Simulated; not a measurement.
# Calculated records

Some values are withheld and marked by numbers in brackets.

```
Simulated STM of Ir(110)-(2x1)-Ag surface alloy
1.0
     3.84000    0.00000    0.00000
     0.00000    5.43058    0.00000
     0.00000    0.00000   22.79458
Ir Ag
9 1
Direct
  0.00000 0.00000 0.37290
  0.00000 0.50000 0.37290
  0.50000 0.25000 0.43246
  0.50000 0.75000 0.43246
  0.00000 0.00000 0.49037
  0.00000 0.50000 0.48892
  0.50000 0.24892 0.55150
  0.50000 0.75108 0.55150
  0.00000 0.00000 0.60466
  0.00000 0.50000 0.62076
# method: plane-wave DFT, PBE-D3(BJ), built-in PAW; Tersoff-Hamann images (and 2 further levels or steps)
# program: unnamed code
# settings of one run: cutoff 420 eV, 16×12×1 k-mesh, Fermi-Dirac occupations, smearing width 0.05 eV, surface Ir(110)-(2x1)-Ag surface alloy, biases (-0.05, -0.4, -1.2, 0.05, 0.4, 1.2) V, heights (3, 5) Å
# cost: 4 runs, 25 min in all on 4 threads of Arm Neoverse V1, shared host (the runs of this entry)
# notes: The program’s warnings: xc potential rough in thin density. The in-plane cell was held at the value typed in, not relaxed. Spin-orbit coupling is left out, which matters for the bands of elements this heavy.
# work function: 4.66 eV
# filled states, sample bias -0.05 V, setpoint the mean density at 3 Å: corrugation 0.60 Å, highest over Ag
# filled states, sample bias -0.05 V, setpoint the mean density at 5 Å: corrugation 0.20 Å, highest over Ag
# filled states, sample bias -0.4 V, setpoint the mean density at 3 Å: corrugation 0.37 Å, highest over Ag
# filled states, sample bias -0.4 V, setpoint the mean density at 5 Å: corrugation 0.13 Å, highest over Ag
# filled states, sample bias -1.2 V, setpoint the mean density at 3 Å: corrugation 0.38 Å, highest over Ag
# filled states, sample bias -1.2 V, setpoint the mean density at 5 Å: corrugation 0.14 Å, highest over Ag
# empty states, sample bias +0.05 V, setpoint the mean density at 3 Å: corrugation 0.27 Å, highest over Ag
# empty states, sample bias +0.05 V, setpoint the mean density at 5 Å: corrugation 0.061 Å, highest over Ag
# empty states, sample bias +0.4 V, setpoint the mean density at 3 Å: corrugation 0.40 Å, highest over Ir
# empty states, sample bias +0.4 V, setpoint the mean density at 5 Å: [1]
# empty states, sample bias +1.2 V, setpoint the mean density at 3 Å: corrugation 0.53 Å, highest over Ir
# empty states, sample bias +1.2 V, setpoint the mean density at 5 Å: corrugation 0.20 Å, highest over Ir
```

Q: Give the missing entries.

[1] empty states, sample bias +0.4 V, setpoint the mean density at 5 Å (Ir(110)-(2x1)-Ag surface alloy): corrugation 0.10 Å, highest over Ir. Windows of 0.1 eV or less hold few states of the mesh, so their images are sensitive to sampling.

[Logs are printed without paths, hosts, clocks, repeated set-up lines and the standing remarks that a program may print on its own settings, such as how far it seeks lower states.]

[Hosts, paths, dates, database ids (printed as entryN), source tags and the programs' standing remarks are cut or masked in the printed files.]
